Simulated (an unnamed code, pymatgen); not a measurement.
**What cell gives these lines?**

Radiation: Cu Kα (mean) X-rays, λ = 1.54184 Å. One phase. Its formula is MoPS.

Simulated with pymatgen: kinematic powder X-ray diffraction, neutral independent atoms without anomalous dispersion, Lorentz-polarisation factor of an unpolarised beam without monochromator; no thermal factor. Listed are lines of intensity 2 or more between 5° and 75°, the first 20.

```tsv
2θ (°)	I
20.506	100.0
27.874	27.7
29.808	22.2
30.445	10.4
33.086	35.8
35.409	88.9
36.546	15.5
38.647	26.1
41.708	12.3
43.130	43.0
45.576	84.7
47.378	17.0
48.318	61.2
49.975	27.7
53.412	11.7
55.222	22.2
58.468	11.2
59.534	10.7
60.089	6.6
61.916	3.0
```

Q: What are the crystal system, the lattice parameters and the possible space groups?

The lines index on orthorhombic axes, where 1/d² = h²/a² + k²/b² + l²/c². Least squares over the listed lines gives 1/a² = 0.090357, 1/b² = 0.046059 and 1/c² = 0.007250 Å⁻².

| 2θ (°) | 1/d² obs | hkl | 1/d² calc |
| --- | --- | --- | --- |
| 20.506 | 0.05331 | 011 | 0.05331 |
| 27.874 | 0.09761 | 101 | 0.09761 |
| 29.808 | 0.11131 | 013 | 0.11131 |
| 30.445 | 0.11600 | 004 | 0.11600 |
| 33.086 | 0.13642 | 110 | 0.13642 |
| 35.409 | 0.15561 | 103 | 0.15561 |
| 36.546 | 0.16542 | 112 | 0.16542 |
| 38.647 | 0.18424 | 020 | 0.18424 |
| 41.708 | 0.21323 | 022 | 0.21324 |
| 43.130 | 0.22732 | 015 | 0.22731 |
| 45.576 | 0.25242 | 114 | 0.25242 |
| 47.378 | 0.27161 | 105 | 0.27161 |
| 48.318 | 0.28184 | 121 | 0.28184 |
| 49.975 | 0.30024 | 024 | 0.30024 |
| 53.412 | 0.33984 | 123 | 0.33984 |
| 55.222 | 0.36142 | 200 | 0.36143 |
| 58.468 | 0.40132 | 017 | 0.40132 |
| 59.534 | 0.41474 | 211 | 0.41474 |
| 60.089 | 0.42178 | 031 | 0.42178 |
| 61.916 | 0.44525 | 026 | 0.44524 |

Cell: a = 3.3267 Å, b = 4.6595 Å, c = 11.7442 Å; volume 182.1 Å³. The axes may be named in another order, which changes the symbols below.

All indices obey h+k+l=2n, so the lattice is body-centred (I). The space group sets no further condition on zones or rows. Absences alone leave I222, I2_12_12_1, I2mm, Im2m, Imm2 and Immm; intensities must choose among them.

In the model, 4 formula units of MoPS fill the cell, 15.2 Å³ a site, density 5.80 g/cm³.

The pattern was computed from this structure, MoPS, Immm (no. 71):

| site | atom | x | y | z |
| --- | --- | --- | --- | --- |
| 4j | Mo | 1/2 | 0 | 0.6216 |
| 4i | S | 1/2 | 1/2 | 0.7143 |
| 4h | P | 1/2 | 0.7608 | 0 |

A made-up structure: cell and coordinates come from a r2SCAN relaxation of a made-up starting structure.

Measured cost of the runs behind these results (MoPS), all on 4 threads of Arm Neoverse V1, shared host:

| program | run | level | atoms | k-mesh | cutoff | wall time |
| --- | --- | --- | --- | --- | --- | --- |
| pymatgen | X-ray powder pattern | – | – | – | – | 1.4 s |
| unnamed code | cell relaxation | r2SCAN | 6 | 9×9×9 | 500 eV | 2 min |

[Logs are printed without paths, hosts, clocks, repeated set-up lines and the standing remarks that a program may print on its own settings, such as how far it seeks lower states.]

[A formula made up here can match a known compound.]
